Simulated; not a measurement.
# Calculated records

### Ge2SeO (invented, alpha-NaFeO2 type): runs on the way to band edges

The structure is trigonal, space group R-3m (No. 166). The conventional cell has a = 3.656 Å, b = 3.656 Å, c = 17.304 Å, α = 90.00°, β = 90.00°, γ = 120.00°. Nearest to O lie 6 Ge at 2.41 Å. Nearest to Se lie 6 Ge at 2.73 Å. Ge has 3 O at 2.41 Å and 3 Se at 2.73 Å nearest. Farther neighbours and most contacts between anions are not listed.

```yaml
method: DFT PBEsol, scalar-relativistic, plane waves, PAW
program: unnamed code
settings_of_one_run: cutoff 420 eV, 15×15×15 k-mesh, Gaussian occupations, smearing width 0.1 eV
cost: 4 runs, 2.5 min in all on 2 threads of Arm Neoverse V2, shared host (the runs of this entry)
notes: The structure was built from a prototype and need not be the compound’s stable phase. Spin–orbit coupling is left out, which can shift and split bands of the heavier elements. The structure was built on a prototype and is not known to exist; its stability against other structures was not tested.
volume_per_atom: 16.7 Å³
gap_on_the_k_mesh_of_the_ground_state: 0 eV
```

No gap separates filled and empty bands on the k-mesh, so the crystal is a metal or semimetal at this level and has no band edges to analyse. Where the overlap is small, the functional itself may have closed a gap. Semilocal functionals usually give gaps that are too small, and light masses that are too light along with them.

[Launcher and loader lines and one remark on files are left out of these logs.]

[Logs are printed without paths, hosts, clocks, repeated set-up lines and the standing remarks that a program may print on its own settings, such as how far it seeks lower states.]

[Hosts, paths, dates, database ids (printed as entryN), source tags and the programs' standing remarks are cut or masked in the printed files.]
